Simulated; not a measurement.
# How the conductance of NiSi2/CaF2/NiSi2 changes with thickness

Aim: the conductance of NiSi2/CaF2/NiSi2 junctions as the barrier thickens. Both electrodes are NiSi2 fluorite(111); the barrier is CaF2 fluorite(111) (whole trilayers). In the first transport cell, after relaxation, the nearest pair of electrode and barrier is Si–F at 2.84 Å, along the normal, too long for a bond, at the lower face and Si–F at 2.84 Å, along the normal, too long for a bond, at the upper one. A gap without bonds adds to the barrier. All share a net of side 3.84 Å, which strains the lower electrode by +0.0 % and the barrier by -1.4 %, against typed lattice constants near PBE's. The first steps treat the bulk electrodes alone.

Calculated with an electronic-structure code; PBE DFT, plane waves, PAW files, in the first sound run; inputs show where later runs differ.

### 1. The structure

Symmetry: Fm-3m, No. 225, cubic system. Conventional cell: a = 5.430 Å, b = 5.430 Å, c = 5.430 Å, α = 90.00°, β = 90.00°, γ = 90.00°. Si has 4 Ni at 2.35 Å nearest. Ni has 8 Si at 2.35 Å nearest. Farther neighbours are not listed.

As a file:

```cif
data_structure
_symmetry_space_group_name_H-M 'Fm-3m'
_symmetry_Int_Tables_number 225
_cell_length_a 5.4303
_cell_length_b 5.4303
_cell_length_c 5.4303
_cell_angle_alpha 90.000
_cell_angle_beta 90.000
_cell_angle_gamma 90.000
_cell_volume 160.13
loop_
_atom_site_label
_atom_site_type_symbol
_atom_site_symmetry_multiplicity
_atom_site_Wyckoff_symbol
_atom_site_fract_x
_atom_site_fract_y
_atom_site_fract_z
_atom_site_occupancy
Si1 Si 8 c 0.25000 0.75000 0.75000 1
Ni1 Ni 4 a 0.00000 0.00000 0.00000 1
```

### 2. Layer spacing of the electrode

The electrode is held to the junction's net and relaxed along the normal; its spacing is used for the ideal lead layers.

input.yaml

```yaml
crystal:
  lattice:
    - [3.84, 0.0, 0.0]
    - [-1.92, 3.3255375505, 0.0]
    - [0.0, 0.0, 9.4043325761]
  atoms:
    - { symbol: Si, position: [0.0, 0.0, 0.0] }
    - { symbol: Ni, position: [0.3333333333, 0.6666666667, 0.0833333333] }
    - { symbol: Si, position: [0.6666666667, 0.3333333333, 0.1666666667] }
    - { symbol: Si, position: [0.3333333333, 0.6666666667, 0.3333333333] }
    - { symbol: Ni, position: [0.6666666667, 0.3333333333, 0.4166666667] }
    - { symbol: Si, position: [0.0, 0.0, 0.5] }
    - { symbol: Si, position: [0.6666666667, 0.3333333333, 0.6666666667] }
    - { symbol: Ni, position: [0.0, 0.0, 0.75] }
    - { symbol: Si, position: [0.3333333333, 0.6666666667, 0.8333333333] }
kpoints:
  mp_grid: { grid: [12, 12, 3] }
scf:
  occupations: { method: fermi_dirac, width: 0.1 }
  max_iter: 150
hamiltonian:
  xc: pbe
relax:
  f_tol: 0.01
  max_steps: 40
  cell: { fix: [a, b, angles] }
```

The run is started by

```
dft run input.yaml --threads 8 --pin off --max-ram 24576MiB --backend cpu --events-out ev --progress --plain --runs-dir out
```

Numbers of over 12 decimals in the logs are rounded to 6 here.

The program printed:

```text
Engine: dft, aarch64-unknown-linux-gnu
Pseudopotentials: kind: paw
Pseudopotential: Si, paw, valence charge 4, recommended cutoff 420 eV (normal), Si.paw
Pseudopotential: Ni, paw, valence charge 18, recommended cutoff 420 eV (normal), Ni.paw
Functional definition: PBE
  parameter kappa = 0.804
  parameter beta = 0.066725
  exchange = pbe_x(kappa = kappa, mu = beta*pi^2/3)
  correlation = pbe_c(beta = beta)
Crystal: 9 atoms, lattice volume = 120.094 Å³
Basis set: ecut = 420 eV, 2287 PW (Γ), exchange–correlation on 54×54×128 points (8 copies of the dense FFT grid, shifted against one another)
Bands: 48, of which v1, the nominal top of the filled ones, is band 39 counted from 1 (38 counted from 0)
Symmetry: 36 space group operations
Space group: R-3m (ITA 166), of the structure as read, at distance tolerance 4.9e-5 Å
k-points: 50 of 432
Non-local potential: Si, projectors of the file, l = 0: 2, l = 1: 2, l = 2: 2
Non-local potential: Ni, projectors of the file, l = 0: 3, l = 1: 2, l = 2: 3, l = 3: 1
PAW form: soft (Blöchl's): semilocal exchange-correlation on the pseudo side does not see the compensation charge
PAW one-centre angular grid: Si, 110 points (default); XC on 64 Gauss nodes
PAW one-centre angular grid: Ni, 590 points (default); XC on 64 Gauss nodes
Initial density: superposition of atomic densities (neutral atoms: chi_scale 0, normalization atom), corrected by the library's trained network
Initial wavefunctions: pseudopotential atomic-orbital guess
Functional: x = pbe(κ = 0.804, μ = 0.219515), c = pbe(β = 0.066725)
SCF iter   1: F=—  HF=-21337.252619 eV  |F-HF|=—  |Δ(HF+E_count)|=         —  Δρ=1.04e-2  dr2=9.32e-2  ethr=1.77e-3  ⟨swp⟩=7.7  Hψ=10336  notcnv=0  defer=3
preconditioner: auto → Kerker (q_TF=auto, 2.539 Å⁻¹)  [metal: Δε(μ)=0.023 eV  Ē_g=7.331 eV  σ=0.100 eV  W_gap=0.06  n_scr=36 (ndim 8)  ℏωp=24.9 eV  f_vac=0.000  D(μ)=2.76/eV (n_scr^D=24)]
SCF iter   2: F=—  HF=-21337.243995 eV  |F-HF|=—  |Δ(HF+E_count)|=   8.62e-3  Δρ=4.22e-3  dr2=1.86e-2  ethr=1.19e-4  ⟨swp⟩=2.0  Hψ=3009  notcnv=0  defer=3
SCF iter   3: F=—  HF=-21337.242061 eV  |F-HF|=—  |Δ(HF+E_count)|=   1.93e-3  Δρ=5.38e-4  dr2=2.74e-4  ethr=2.38e-5  ⟨swp⟩=1.3  Hψ=2550  notcnv=0  defer=4
SCF iter   4: F=—  HF=-21337.242212 eV  |F-HF|=—  |Δ(HF+E_count)|=   1.51e-4  Δρ=1.99e-4  dr2=6.31e-5  ethr=3.51e-7  ⟨swp⟩=2.0  Hψ=4302  notcnv=0  defer=4
SCF iter   5: F=—  HF=-21337.242202 eV  |F-HF|=—  |Δ(HF+E_count)|=   1.03e-5  Δρ=2.08e-4  dr2=3.77e-5  ethr=8.09e-8  ⟨swp⟩=2.0  Hψ=3741  notcnv=0  defer=4
SCF iter   6: F=—  HF=-21337.242205 eV  |F-HF|=—  |Δ(HF+E_count)|=   2.70e-6  Δρ=7.04e-5  dr2=5.37e-6  ethr=4.83e-8  ⟨swp⟩=2.0  Hψ=3339  notcnv=0  defer=4
SCF iter   7: F=—  HF=-21337.242206 eV  |F-HF|=—  |Δ(HF+E_count)|=   1.71e-6  Δρ=1.18e-5  dr2=2.37e-7  ethr=6.88e-9  ⟨swp⟩=2.0  Hψ=3258  notcnv=0  defer=4
SCF iter   8: F=-21337.242207 eV  HF=-21337.242207 eV  |F-HF|=2.59e-9  |Δ(HF+E_count)|=   1.48e-7  Δρ=2.73e-6  dr2=1.46e-8  ethr=1.28e-10  ⟨swp⟩=4.1  Hψ=8477  notcnv=0
SCF 1 converged in 8 iterations: F = -21337.242207 eV  dr2 = 1.46e-8
  greatest PAW one-centre occupation: 1.000 electrons in one spin orbital (limit 2), on the Ni atom at site 7 (counted from 0), in its partial waves of l = 1
relax step   1: F+E_penalty+E_count = -21337.24220659 eV  Δ(F+E_penalty+E_count) = +0.000e0 eV  max|allowed force component| = 3.279e-2 eV/Å  Δτ_max = 0.0000 Å  P = +1.161 GPa  Ω = 120.094 Å³  fix = [a, b, alpha, beta, gamma]  reactions: a +0.713, b +0.713 GPa  (8 SCF iters, dr2 threshold 1.00e-7 eV, accepted)
Crystal: 9 atoms, lattice volume = 120.669 Å³
Basis set: ecut = 420 eV, 2323 PW (Γ), exchange–correlation on 54×54×128 points (8 copies of the dense FFT grid, shifted against one another)
Initial density: handed on by an earlier stage of this run
Initial wavefunctions: those handed on with the density
iter 1 solved again at ethr=9.69e-7 eV; its pass at ethr=3.10e-3 eV (dr2=7.56e-4 eV) is discarded
SCF iter   1: F=—  HF=-21337.248298 eV  |F-HF|=—  |Δ(HF+E_count)|=         —  Δρ=9.92e-4  dr2=6.29e-4  ethr=9.69e-7  ⟨swp⟩=2.2  Hψ=11006  notcnv=0
preconditioner: auto → Kerker (q_TF=auto, 2.537 Å⁻¹)  [metal: Δε(μ)=0.019 eV  Ē_g=7.325 eV  σ=0.100 eV  W_gap=0.05  n_scr=36 (ndim 8)  ℏωp=24.8 eV  f_vac=0.002  D(μ)=2.71/eV (n_scr^D=24)]
SCF iter   2: F=—  HF=-21337.248177 eV  |F-HF|=—  |Δ(HF+E_count)|=   1.22e-4  Δρ=4.06e-4  dr2=1.28e-4  ethr=8.07e-7  ⟨swp⟩=1.1  Hψ=2476  notcnv=0
SCF iter   3: F=—  HF=-21337.248158 eV  |F-HF|=—  |Δ(HF+E_count)|=   1.81e-5  Δρ=1.87e-4  dr2=3.25e-5  ethr=1.64e-7  ⟨swp⟩=1.0  Hψ=2416  notcnv=0
SCF iter   4: F=—  HF=-21337.248156 eV  |F-HF|=—  |Δ(HF+E_count)|=   2.19e-6  Δρ=9.13e-5  dr2=9.64e-6  ethr=4.16e-8  ⟨swp⟩=2.2  Hψ=3501  notcnv=0
iter 5 did not close the SCF: its close was put off for the readings that it lacked (scf_convergence_deferred on its scf_iter line)
SCF iter   5: F=-21337.248157 eV  HF=-21337.248157 eV  |F-HF|=4.12e-8  |Δ(HF+E_count)|=   2.76e-7  Δρ=1.64e-5  dr2=4.60e-7  ethr=1.24e-8  ⟨swp⟩=1.8  Hψ=3168  notcnv=0
SCF iter   6: F=-21337.248157 eV  HF=-21337.248157 eV  |F-HF|=4.41e-9  |Δ(HF+E_count)|=   1.93e-7  Δρ=7.10e-6  dr2=5.70e-8  ethr=5.90e-10  ⟨swp⟩=2.9  Hψ=8806  notcnv=0
SCF 2 converged in 6 iterations: F = -21337.248157 eV  dr2 = 5.70e-8
relax step   2: F+E_penalty+E_count = -21337.24815675 eV  Δ(F+E_penalty+E_count) = -5.950e-3 eV  max|allowed force component| = 1.990e-2 eV/Å  Δτ_max = 0.0049 Å  P = +0.465 GPa  Ω = 120.669 Å³  energy of the carried Pulay correction = -1.587e-4 eV  fix = [a, b, alpha, beta, gamma]  reactions: a +0.236, b +0.236 GPa  (6 SCF iters, dr2 threshold 9.00e-7 eV, accepted)
Crystal: 9 atoms, lattice volume = 121.165 Å³
Basis set: ecut = 420 eV, 2335 PW (Γ), exchange–correlation on 54×54×128 points (8 copies of the dense FFT grid, shifted against one another)
iter 1 solved again at ethr=7.64e-7 eV; its pass at ethr=3.10e-3 eV (dr2=5.96e-4 eV) is discarded
SCF iter   1: F=—  HF=-21337.249874 eV  |F-HF|=—  |Δ(HF+E_count)|=         —  Δρ=8.74e-4  dr2=4.76e-4  ethr=7.64e-7  ⟨swp⟩=2.2  Hψ=10989  notcnv=0
preconditioner: auto → Kerker (q_TF=auto, 2.535 Å⁻¹)  [metal: Δε(μ)=0.044 eV  Ē_g=7.297 eV  σ=0.100 eV  W_gap=0.11  n_scr=36 (ndim 8)  ℏωp=24.8 eV  f_vac=0.002  D(μ)=2.69/eV (n_scr^D=24)]
SCF iter   2: F=—  HF=-21337.249773 eV  |F-HF|=—  |Δ(HF+E_count)|=   1.00e-4  Δρ=3.63e-4  dr2=1.00e-4  ethr=6.10e-7  ⟨swp⟩=1.1  Hψ=2476  notcnv=0
SCF iter   3: F=—  HF=-21337.249762 eV  |F-HF|=—  |Δ(HF+E_count)|=   1.17e-5  Δρ=1.65e-4  dr2=2.56e-5  ethr=1.29e-7  ⟨swp⟩=1.0  Hψ=2400  notcnv=0
SCF iter   4: F=—  HF=-21337.249760 eV  |F-HF|=—  |Δ(HF+E_count)|=   1.19e-6  Δρ=8.16e-5  dr2=7.75e-6  ethr=3.29e-8  ⟨swp⟩=2.2  Hψ=3626  notcnv=0
iter 5 did not close the SCF: its close was put off for the readings that it lacked (scf_convergence_deferred on its scf_iter line)
SCF iter   5: F=-21337.249761 eV  HF=-21337.249761 eV  |F-HF|=3.73e-8  |Δ(HF+E_count)|=   2.67e-7  Δρ=1.50e-5  dr2=3.75e-7  ethr=9.94e-9  ⟨swp⟩=1.8  Hψ=3233  notcnv=0
SCF iter   6: F=-21337.249761 eV  HF=-21337.249761 eV  |F-HF|=5.97e-10  |Δ(HF+E_count)|=   1.63e-7  Δρ=7.01e-6  dr2=5.41e-8  ethr=4.81e-10  ⟨swp⟩=2.9  Hψ=8591  notcnv=0
SCF 3 converged in 6 iterations: F = -21337.249761 eV  dr2 = 5.41e-8
relax step   3: F+E_penalty+E_count = -21337.24976079 eV  Δ(F+E_penalty+E_count) = -1.604e-3 eV  max|allowed force component| = 1.782e-3 eV/Å  Δτ_max = 0.0049 Å  P = -0.119 GPa  Ω = 121.165 Å³  energy of the carried Pulay correction = -2.952e-4 eV  fix = [a, b, alpha, beta, gamma]  reactions: a -0.178, b -0.178 GPa  (6 SCF iters, dr2 threshold 9.00e-7 eV, accepted)
Initial wavefunctions: pseudopotential atomic-orbital guess (no wavefunctions were taken with the density)
iter 1 solved again at ethr=3.71e-6 eV; its pass at ethr=3.10e-3 eV (dr2=2.90e-3 eV) is discarded
SCF iter   1: F=—  HF=-21337.249893 eV  |F-HF|=—  |Δ(HF+E_count)|=         —  Δρ=2.01e-4  dr2=1.08e-6  ethr=3.71e-6  ⟨swp⟩=2.8  Hψ=15269  notcnv=0
eigensolver tolerance schedule: the retry pair's looser diagonalisation over-reported the residual by 2694.29 of it (diagonalisation noise at an unbounded share of the residual, at the tolerance the schedule requests for it); recorded, not acted on — ethr = c·dr2/N_el stays at c = 1.0e-1
SCF iter   2: F=—  HF=-21337.250017 eV  |F-HF|=—  |Δ(HF+E_count)|=   1.24e-4  Δρ=1.02e-4  dr2=2.88e-7  ethr=1.38e-9  ⟨swp⟩=2.9  Hψ=4953  notcnv=0
SCF iter   3: F=—  HF=-21337.250077 eV  |F-HF|=—  |Δ(HF+E_count)|=   6.02e-5  Δρ=4.05e-6  dr2=1.59e-8  ethr=3.70e-10  ⟨swp⟩=1.0  Hψ=2404  notcnv=0
SCF iter   4: F=—  HF=-21337.250077 eV  |F-HF|=—  |Δ(HF+E_count)|=   4.97e-9  Δρ=1.12e-6  dr2=2.62e-9  ethr=2.03e-11  ⟨swp⟩=2.3  Hψ=3225  notcnv=0
SCF iter   5: F=—  HF=-21337.250077 eV  |F-HF|=—  |Δ(HF+E_count)|=   1.52e-9  Δρ=5.22e-7  dr2=5.96e-10  ethr=3.36e-12  ⟨swp⟩=2.1  Hψ=3513  notcnv=0
SCF iter   6: F=-21337.250077 eV  HF=-21337.250077 eV  |F-HF|=3.64e-12  |Δ(HF+E_count)|=  4.69e-10  Δρ=7.28e-8  dr2=5.77e-12  ethr=1.00e-12  ⟨swp⟩=3.1  Hψ=9645  notcnv=0
SCF 4 converged in 6 iterations: F = -21337.250077 eV  dr2 = 5.77e-12
relax step   4: F+E_penalty+E_count = -21337.25007692 eV  Δ(F+E_penalty+E_count) = -3.161e-4 eV  max|allowed force component| = 1.819e-3 eV/Å  Δτ_max = 0.0000 Å  P = -0.118 GPa  Ω = 121.165 Å³  fix = [a, b, alpha, beta, gamma]  reactions: a -0.178, b -0.178 GPa  stress off target by 2.66e-3 GPa on what of the cell is left free  SCF on the basis re-selected at this cell (its energy is not comparable with the rows above)  (6 SCF iters)
basis re-selected at this cell: Δ(F+E_penalty+E_count) = -3.161e-4 eV, ΔP = +0.001 GPa vs the last step (what re-selecting the basis moved, of the pressure what is left beyond the Pulay correction that the steps carried, after the strain that the cell walked since its last selection, with what the two solves' SCF thresholds leave and, on support functions, any second-order correction that the steps lacked; it is no m [...]
SCF converged after 6 iterations
Free energy (F): -21337.250077 eV
Harris-Foulkes:  -21337.250077 eV  (|F-HF|=3.64e-12)
Internal energy: -21337.161385 eV  (E = F + TS)
E sigma→0 (E₀):  -21337.205731 eV
Entropy (-TS):   -0.088692 eV (-9.855 meV/atom)
Fermi energy:    12.854146 eV
--- Per-component energies (eV) ---
  E_band       = -1054.656545
  E_kinetic    = 1107.518587
  E_local      = -14804.914020  (includes V_loc(G=0)·N_el)
  E_nonlocal   = 2038.793481
  E_hartree    = 6399.499183
  E_xc         = -596.351413
  E_vxc        = -623.499591  (∫ρ·V_xc dr)
  E_paw        = -7954.306847  (= ΣΔE_a)
  E_vpaw       = -1571.555133  (= ΣTr[D̂ρ^β])
  E_aug_tail   = 0.001692  (compensation charges beyond the density's cutoff)
  E_ewald      = -7527.402048
  E_smearing   = -0.088692  (= −TS)
  E_closure    = 0.000000  (closes the sum)
  Σ components = -21337.250077   (vs F -21337.250077, Δ=0.00e0)
--- Forces (eV/Å), atoms counted from 1 ---
  atom   1  Si     0.00000000    -0.00000000    -0.00181880
  atom   2  Ni     0.00000000     0.00000000     0.00000000
  atom   3  Si     0.00000000     0.00000000     0.00181880
  atom   4  Si     0.00000000    -0.00000000    -0.00181880
  atom   5  Ni     0.00000000     0.00000000     0.00000000
  atom   6  Si     0.00000000     0.00000000     0.00181880
  atom   7  Si     0.00000000    -0.00000000    -0.00181880
  atom   8  Ni     0.00000000    -0.00000000     0.00000000
  atom   9  Si     0.00000000     0.00000000     0.00181880
  max |Σ_I F_I| component: 1.85e-16 eV/Å
--- Stress (GPa, compression-positive) ---
       -0.177883       0.000000      -0.000000
        0.000000      -0.177883      -0.000000
        0.000000      -0.000000       0.002657
  P = ⅓ Tr σ = -0.1177 GPa (-1.177 kbar)
--- Relaxed structure (3 steps of the walk, 3 accepted, 1 SCFs on fresh bases) ---
  F+E_penalty+E_count = -21337.25007692 eV   max|allowed force component| = 1.819e-3 eV/Å   (the final SCF, on the basis selected at the relaxed cell)
  cell:  # Å, volume = 121.1654 Å³
    - [3.840000, 0, 0]
    - [-1.920000, 3.325538, 0]
    - [0, 0, 9.488240]
  atoms:
    - { symbol: Si, position: [0, 0, -0.00103581] }
    - { symbol: Ni, position: [0.333333, 0.666667, 0.083333] }
    - { symbol: Si, position: [0.666667, 0.333333, 0.167702] }
    - { symbol: Si, position: [0.333333, 0.666667, 0.332298] }
    - { symbol: Ni, position: [0.666667, 0.333333, 0.416667] }
    - { symbol: Si, position: [0, 0, 0.501036] }
    - { symbol: Si, position: [0.666667, 0.333333, 0.665631] }
    - { symbol: Ni, position: [0, 0, 0.75] }
    - { symbol: Si, position: [0.333333, 0.666667, 0.834369] }
```

Wall time 10 s (8 threads of Arm Neoverse V2, shared host); peak memory 0.73 GiB.

This run has no spin polarisation, although Ni can carry a moment.

Step by step:

```
step  energy less that of the first step (eV)  largest force component (eV/Å)  pressure (GPa)  volume (Å³)
   1                                   0.0000                          0.0328            1.16       120.09
   2                                  -0.0060                          0.0199            0.46       120.67
   3                                  -0.0076                          0.0018           -0.12       121.17
  4*                                  -0.0079                          0.0018           -0.12       121.17
```

Relaxation steps marked * repeat the geometry before them on a plane-wave basis chosen anew for their cell, so energy and pressure can jump there.

Forces are held to the 36 operations that the run works with; a distortion that breaks them can't arise in this run.

```
     cell as run  before  after  change
           a (Å)   3.840  3.840  -0.0 %
           b (Å)   3.840  3.840  -0.0 %
           c (Å)   9.404  9.488  +0.9 %
volume (Å³/atom)   13.34  13.46  +0.9 %
```

This step gave:

```yaml
free_energy: -21337.2501 eV
fermi_energy: 12.85 eV
pressure: -0.1177 GPa
```

The relaxation ends with a largest force component of 0.0018 eV/Å.

[end of part 1 of 6]

[Logs are printed without paths, hosts, clocks, repeated set-up lines and the standing remarks that a program may print on its own settings, such as how far it seeks lower states.]

[Hosts, paths, dates, database ids (printed as entryN), source tags and the programs' standing remarks are cut or masked in the printed files.]
